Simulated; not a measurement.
# InSe (GaSe-type monolayer): G0W0 under other settings

A base run on InSe (GaSe-type monolayer), then changed inputs.

Method: G0W0 on PBE, plane waves, PAW; PAW set soft_1.

This is a report of a sequence of runs, with most program output left out.

In doubt: GW ran without a cut-off Coulomb interaction for the vacuum (step 4), so the values of those runs are not to be relied on.

### 1. Set-up

The cell holds 4 atoms: 2 In and 2 Se. Cell: a = 4.085 Å, b = 4.085 Å, c = 33.900 Å, α = 90.0°, β = 90.0°, γ = 120.0°. Vacuum lies along c.

The structure was relaxed with PBE. The runs that relaxed it are not among those shown. The Coulomb interaction is cut off across the vacuum.

### 2. The base run: 3×3×1 mesh, 596 empty bands, screening to 66 eV, PAW set soft_1 files

Now the one-shot GW correction: screening in the RPA, then the self-energy of the levels asked for. This step takes PAW set soft_1 files.

Contents of input.yaml:

```yaml
crystal:
  lattice:
    - [4.0850824946, 0.0, 0.0]
    - [-2.0425412473, 3.5377852169, 0.0]
    - [0.0, 0.0, 33.9]
  atoms:
    - { symbol: In, position: [0.3333333333, 0.6666666667, 0.5416640231] }
    - { symbol: In, position: [0.3333333333, 0.6666666667, 0.4583359769] }
    - { symbol: Se, position: [0.6666666667, 0.3333333333, 0.5792476099] }
    - { symbol: Se, position: [0.6666666667, 0.3333333333, 0.4207523901] }
  periodic: [true, true, false]
kpoints:
  mp_grid: { grid: [3, 3, 1] }
hamiltonian:
  xc: pbe
  pseudopotentials: { kind: paw, paw: { folder: soft_1 } }
scf:
  occupations: { method: fixed }
gw:
  n_empty_bands: 596
  ecut_chi: 66.0
  qp_bands: [v2, c2]
  qp_kpoints: band_edges
  screening: { model: contour_deformation }
```

Run with:

```bash
$ dft run input.yaml --threads 2 --pin off --max-ram 73728MiB --backend cuda --events-out ev --progress --plain --runs-dir out --devices 1 --max-vram 13GiB
```

Elapsed: 17 s, on 1 × NVIDIA H100 80GB HBM3 (shared by 6 runs) with 2 threads of AMD EPYC 7R13 (Zen 3), shared host; peak memory 1.8 GiB; 16 s of CPU time.

This step gave:

```
bands summed                                 : 625
plane waves in the screening matrix          : 615
q-points in the mesh                         : 9
G0W0 gap on the mesh                         : 2.027 eV
k of the valence top                         : 0, 0, 0
k of the conduction bottom                   : 0, 0, 0
starting gap on the mesh                     : 1.460 eV
Z at the valence top                         : 0.7237
Z at the conduction bottom                   : 0.7429
least direct G0W0 gap on the computed points : 2.027 eV
```

The gap on the mesh goes from 1.46 eV to 2.03 eV, a correction of +0.57 eV. Between the two edge states, bare exchange in place of the xc potential would open the gap by 4.88 eV, and correlation takes back 4.31 eV.

### 3. Variant: taller cell

The cell differs from the one that the last finished run ended in (c 33.900 → 45.900 Å).

input.yaml, the sections that differ from step 2:

```yaml
crystal:
  lattice:
    - [4.0850824946, 0.0, 0.0]
    - [-2.0425412473, 3.5377852169, 0.0]
    - [0.0, 0.0, 45.9]
  atoms:
    - { symbol: In, position: [0.3333333333, 0.6666666667, 0.530771468] }
    - { symbol: In, position: [0.3333333333, 0.6666666667, 0.469228532] }
    - { symbol: Se, position: [0.6666666667, 0.3333333333, 0.5585292805] }
    - { symbol: Se, position: [0.6666666667, 0.3333333333, 0.4414707195] }
  periodic: [true, true, false]
gw:
  n_empty_bands: 807
  ecut_chi: 66.0
  qp_bands: [v2, c2]
  qp_kpoints: band_edges
  screening: { model: contour_deformation }
# kpoints, hamiltonian, scf: as in step 2
```

The job ended after 19 s (1 × NVIDIA H100 80GB HBM3 (shared by 6 runs) with 2 threads; peak memory 2.2 GiB).

The G0W0 gap on the mesh is 2.025 eV.

Against the base:

| setting | base | variant |
| --- | --- | --- |
| empty bands | 596 | 807 |
| cell height (Å) | 33.9 | 45.9 |

| quantity | variant | base |
| --- | --- | --- |
| starting gap on the mesh | 1.460 | 1.460 |
| G0W0 gap on the mesh | 2.025 | 2.027 |
| least direct G0W0 gap on the computed points | 2.025 | 2.027 |
| Z at the valence top | 0.724 | 0.724 |
| Z at the conduction bottom | 0.743 | 0.743 |

### 4. Variant: repeated sheets, Coulomb interaction not cut

The cell differs from the one that the last finished run ended in (c 45.900 → 17.400 Å).

input.yaml, the sections that differ from step 3:

```yaml
crystal:
  lattice:
    - [4.0850824946, 0.0, 0.0]
    - [-2.0425412473, 3.5377852169, 0.0]
    - [0.0, 0.0, 17.4]
  atoms:
    - { symbol: In, position: [0.3333333333, 0.6666666667, 0.5811730105] }
    - { symbol: In, position: [0.3333333333, 0.6666666667, 0.4188269895] }
    - { symbol: Se, position: [0.6666666667, 0.3333333333, 0.6543962055] }
    - { symbol: Se, position: [0.6666666667, 0.3333333333, 0.3456037945] }
  periodic: [true, true, true]
gw:
  n_empty_bands: 306
  ecut_chi: 66.0
  qp_bands: [v2, c2]
  qp_kpoints: band_edges
  screening: { model: contour_deformation }
# kpoints, hamiltonian, scf: as in step 3
```

Wall time 7.9 s (1 × NVIDIA H100 80GB HBM3 (shared by 6 runs) with 2 threads); peak memory 1.2 GiB.

Against the base:

| setting | base | variant |
| --- | --- | --- |
| empty bands | 596 | 306 |
| cell height (Å) | 33.9 | 17.4 |
| Coulomb cut-off | across the vacuum | none |

| quantity | variant | base |
| --- | --- | --- |
| starting gap on the mesh | 1.460 | 1.460 |
| G0W0 gap on the mesh | 2.270 | 2.027 |
| least direct G0W0 gap on the computed points | 2.270 | 2.027 |
| Z at the valence top | 0.726 | 0.724 |
| Z at the conduction bottom | 0.746 | 0.743 |

### 5. Outcome

| Property | Result |
| --- | --- |
| base | 2.03 eV, 17 s |
| taller cell | 2.02 eV, 19 s |
| repeated sheets, Coulomb interaction not cut | 2.27 eV, 7.9 s |

Taller cell: the gap moves by −0.002 eV. The variant differs from the base in empty bands and cell height together, so the change can't be laid to one of them. Repeated sheets, Coulomb interaction not cut: the gap moves by +0.24 eV and the time by a factor of 0.48; such settings are too crude to quote. The variant differs from the base in empty bands, cell height and Coulomb cut-off together, so the change can't be laid to one of them. All runs here use a coarse mesh and modest cutoffs; they test settings and are not final values. The mesh in the plane is coarse for a sheet; gap and any exciton binding can still move on denser ones. The many-body steps are scalar-relativistic: spin-orbit coupling is not in them.

[Paths, hosts, dates, memory and timing lines, banners, echoed tables and standing remarks are left out of the program output.]

[Logs are printed without paths, hosts, clocks, repeated set-up lines and the standing remarks that a program may print on its own settings, such as how far it seeks lower states.]

[Runs of the session that timed out or met a known fault of the program may be left out.]

[Cells called generated may have been cut or substituted from an entry of the Crystallography Open Database or the Materials Project.]

[Hosts, paths, dates, database ids (printed as entryN), source tags and the programs' standing remarks are cut or masked in the printed files.]
